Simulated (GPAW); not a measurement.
# Ti K ELNES/XANES of rock-salt (TiN)₁₋ₓ(TiC)ₓ at x = 0.875 from DFT, part 3 of 3

Aim: the Ti K edge in rock-salt (TiN)₁₋ₓ(TiC)ₓ at x = 0.875, one member of a composition series.

GPAW 26.7.0; X-ray absorption from dipole matrix elements to empty bands, plane-wave PAW PBE.

So far. Step 5 (Spectrum with XCH, Ti atom 1): Main maxima below 29 eV (height): 3.4 eV (0.40), 5.4 eV (0.54), 14.2 eV (1.85) and 17.6 eV (2.38). A K edge sees empty p states. The first eV above the zero hold little dipole weight, as the lowest empty bands are of d character; the main edge, of 4p character, rises through 0.6 near 10 eV above the zero. Step 5 (Spectrum with XCH, Ti atom 1): The total-energy difference is 4983.65 eV.

**7. Spectrum with XCH, N atom 14**

The holes are 6.1 Å apart. The excited electron is kept in the cell, where it fills the lowest empty states and screens the hole. After the field has converged, empty bands are computed with the density fixed and the dipole matrix elements are summed.

The absorber has 6 Ti at 2.16 Å (octahedral).

File xas.py:

```python
import numpy as np
from ase import Atoms
from ase.parallel import parprint, paropen
from gpaw import GPAW, PW, FermiDirac, Mixer, MixerDif, setup_paths
from gpaw.test import gen
setup_paths.insert(0, '.')
gen('N', name='fch1s', xcname='PBE', corehole=(1, 0, 1), write_xml=True)
from gpaw.mpi import world
world.barrier()

atoms = Atoms('TiCTiCTiCTiCTiCTiCTiNTiC',
    cell=[[0, 4.317, 4.317],
     [4.317, 0, 4.317],
     [4.317, 4.317, 0]],
    scaled_positions=[[0.9996349, 0.9997534, 0.9997083],
     [0.7499044, 0.2494242, 0.2499073],
     [0.9994475, 0.999736, 0.4999634],
     [0.7498483, 0.2497573, 0.7498526],
     [0.9996856, 0.4998468, 0.9998011],
     [0.7499562, 0.7494228, 0.2499934],
     [0.999589, 0.4997268, 0.4997702],
     [0.749718, 0.7499521, 0.7498482],
     [0.4999093, 0.9998239, 0.9996424],
     [0.2497533, 0.2498289, 0.2498925],
     [0.499559, 0.9995267, 0.4998659],
     [0.2500053, 0.2493803, 0.749891],
     [0.4995727, 0.4994776, 0.0000068],
     [0.2497837, 0.7498295, 0.2499163],
     [0.4997339, 0.4992546, 0.499962],
     [0.2500019, 0.7495126, 0.7497351]],
    pbc=True)
atoms.calc = calc = GPAW(legacy_gpaw=True, mode=PW(500, force_complex_dtype=True), xc='PBE', setups={13: 'fch1s'},
    kpts={'size': (5, 5, 5), 'gamma': True}, occupations=FermiDirac(0.1),
    charge=-1, mixer=Mixer(0.1, 5, 50), maxiter=150,
    convergence={'density': 0.0001, 'eigenstates': 1e-6}, txt='scf.txt')
energy = atoms.get_potential_energy() + calc.get_reference_energy()
ef = calc.get_fermi_level()
out = dict(energy=energy, fermi=ef, forces=atoms.get_forces().tolist())
parprint(f'all-electron energy {energy:.4f} eV, Fermi level {ef:.4f} eV')
ev = np.array([[calc.get_eigenvalues(k, s) for k in range(len(calc.get_ibz_k_points()))] for s in range(calc.get_number_of_spins())])
out['homo'], out['lumo'], out['counts'] = ev[ev < ef].max(), ev[ev > ef].min(), sorted(set((ev < ef).sum((0, 2)).tolist()))
out['filled'] = (ev[:, 0] < ef).sum(1).tolist()

from ase.units import Ha
from gpaw.xas import dipole_matrix_elements
nb = int(calc.get_number_of_electrons() / 2) + 124
top, nb = nb, nb + 8 + nb // 12
nscf = calc.fixed_density(kpts={'size': (6, 6, 6), 'gamma': True}, nbands=nb,
    convergence={'bands': top, 'eigenstates': 5e-3}, maxiter=60, txt='nscf.txt')
cell = atoms.cell.array
ops = [cell.T @ U.T @ np.linalg.inv(cell.T) for U in nscf.wfs.kd.symmetry.op_scc]
E = np.arange(-6, 30, 0.1)
fwhm = np.interp(E, [4, 25], [0.9, 3.5])
Y, X, zero, highest = 0, 0, 1e9, 1e9
for spin in range(nscf.get_number_of_spins()):
    wfs = nscf.wfs
    mine = wfs.bd.get_slice()  # this rank's bands
    A = dipole_matrix_elements(wfs.setups[13])
    eps = np.zeros((wfs.kd.nibzkpts, nb))
    d = np.zeros((3, A.shape[1], wfs.kd.nibzkpts, nb), complex)
    for kpt in wfs.kpt_u:
        if kpt.s == spin and 13 in kpt.P_ani:
            eps[kpt.k, mine] = kpt.eps_n * Ha
            d[:, :, kpt.k, mine] = (kpt.weight * wfs.nspins / 2) ** 0.5 * np.inner(A, kpt.P_ani[13])
    world.sum(eps)
    world.sum(d)
    T = np.einsum('amkn,bmkn->abkn', d, d.conj()).real
    T = sum(np.einsum('ai,ijkn,bj->abkn', R, T, R) for R in ops) / len(ops)
    empty = eps > ef
    zero, highest = min(zero, eps[empty].min()), min(highest, eps[:, top - 1].min())
    lines = [(eps, T, empty)] if spin == 0 else lines + [(eps, T, empty)]
for eps, T, empty in lines:
    f = np.einsum('aakn->akn', T).reshape(3, -1)
    x = eps.ravel() - zero
    w = np.interp(x, E, fwhm) / 2.35482
    g = np.exp(-0.5 * ((E[:, None] - x) / w) ** 2) / (w * (2 * np.pi) ** 0.5)
    Y = Y + (f * empty.ravel()) @ g.T
    X = X + (f * ~empty.ravel()) @ g.T
out.update(E=E.round(2).tolist(), xas=Y.tolist(), xes=X.tolist(), zero=zero, valid=highest - zero, nk=len(eps), nb=nb)
for i in range(0, len(E), 10):
    parprint(f'{E[i]:7.2f}', *(f'{v:10.3e}' for v in Y[:, i]))
import json
with paropen('out.json', 'w') as f:
    json.dump(out, f)
```

The run is started by

```sh
OMP_NUM_THREADS=1 mpirun -n 4 gpaw python xas.py
```

Numbers of over 12 decimals in the logs are rounded to 6 here.

Log:

```text
Input parameters:
  charge: -1
  convergence: {density: 0.0001,
                eigenstates: 1e-06}
  kpts: {gamma: True,
         size: (5, 5, 5)}
  maxiter: 150
  mixer: {backend: pulay,
          beta: 0.1,
          method: separate,
          nmaxold: 5,
          weight: 50}
  mode: {ecut: 500.0,
         force_complex_dtype: True,
         name: pw}
  occupations: {fixmagmom: False,
[...]
*p    :     0.078644
*d    :     0.000000
--------------------------------

Diagonalizing with gridspacing h=0.050

state   all-electron     PAW
-------------------------------
2s:      -1.344151    -1.345632
2p:      -0.921356    -0.925433
*d:                   -0.065555
*f:                   -0.013847
-------------------------------
all-electron energy -194203.1374 eV, Fermi level 10.8193 eV
[...]
28.00  1.229e-04  1.230e-04  1.230e-04
  29.00  1.408e-04  1.408e-04  1.409e-04
[key lines of the parts left out:]
Converged after 29 iterations.
Dipole moment: (0.226202, -0.022705, 0.319956) |e|*Ang
Free energy:   -156.221624
Fermi level: 10.81932
```

It took 13 min on 4 MPI ranks of Arm Neoverse V1, shared host; peak memory 1.1 GiB.

The N K spectrum, N atom 14, excited-electron core hole (neutral cell) (energy from the lowest empty level; intensity scaled to a mean of 1 over the first 20 eV):

```tsv
E (eV)	intensity
-2.0	0.00
-1.5	0.00
-1.0	0.01
-0.5	0.11
0.0	0.52
0.5	0.94
1.0	1.28
1.5	1.86
2.0	2.47
2.5	2.78
3.0	1.74
3.5	0.81
4.0	0.50
4.5	0.48
5.0	0.78
5.5	1.21
6.0	1.42
6.5	1.16
7.0	0.61
7.5	0.23
8.0	0.15
8.5	0.22
9.0	0.39
9.5	0.65
10.0	0.98
10.5	1.30
11.0	1.54
11.5	1.68
12.0	1.80
12.5	1.89
13.0	1.86
13.5	1.62
14.0	1.26
14.5	0.94
15.0	0.73
15.5	0.59
16.0	0.49
16.5	0.42
17.0	0.40
17.5	0.42
18.0	0.44
18.5	0.45
19.0	0.46
19.5	0.46
20.0	0.45
20.5	0.44
21.0	0.42
21.5	0.39
22.0	0.36
22.5	0.33
23.0	0.31
23.5	0.31
24.0	0.32
24.5	0.34
25.0	0.39
25.5	0.46
26.0	0.55
26.5	0.67
27.0	0.80
27.5	0.92
28.0	1.04
28.5	1.12
29.0	1.19
29.5	1.22
```

Main maxima below 24 eV (height): 2.4 eV (2.82), 6.0 eV (1.42) and 12.7 eV (1.90). A K edge sees empty p states; the first features are N p mixed into the empty d states of the Ti neighbours, and the broad ones above probably into the cations' higher empty bands.

The total-energy difference is 404.81 eV. One term is added: -7.82 eV, since the hole is spin-paired here and a spin-polarised one costs that much less in the free atom (computed apart). The photon energy is then 396.99 eV. The functional leaves an error of a few eV in such absolute values.

**8. Summary of results**

* absorber and edge: Ti K, atom 1 of the ground-state input (counted from 1)
* surroundings: 5 C at 2.16 Å and 1 N at 2.16 Å (octahedral)
* highest intensity below 24 eV: 17.6 eV above the zero, height 2.38
* photon energy of the zero, with the added terms: 4960.8 eV (raw 4983.6 eV; uncertain by a few eV)

The Ti K edge of atom 1, with 5 C at 2.16 Å and 1 N at 2.16 Å (octahedral), has its highest intensity of the first 24 eV at 17.6 eV above the zero, near 4978 eV in photon energy (uncertain by a few eV), 2.4 times the mean level of the first 20 eV (Gaussian full width 0.94 eV up to 4 eV, rising linearly to 3.5 eV at 25 eV). At the Ti K edge of atom 1 polarisation matters most near 13.0 eV, where the curves differ by 0.3 on this scale. The strongest dipole feature below the main edge lies at 5.4 eV (height 0.54); the site lacks an inversion centre, which allows local p–d mixing besides the mixing with the neighbours' empty states; the run doesn't separate the two. Quadrupole 1s→3d transitions, which feed the pre-edge, are not in the dipole spectrum. The holes are only 6.1 Å apart, so the shape is probably not converged with cell size; no larger cell was run here.

[Banner, clock and machine lines of the logs are left out without a mark of their own.]

[Logs are printed without paths, hosts, clocks, repeated set-up lines and the standing remarks that a program may print on its own settings, such as how far it seeks lower states.]

[Hosts, paths, dates, database ids (printed as entryN), source tags and the programs' standing remarks are cut or masked in the printed files.]

[Lists of maxima count a maximum above −3 eV only where it reaches 4 % of the highest in the window and stands out from its surroundings by 2 % of it (1.5 % where it reaches 55 %); shoulders and weaker maxima are passed over, and of the rest the first, up to two pre-edge ones and the few strongest are named.]
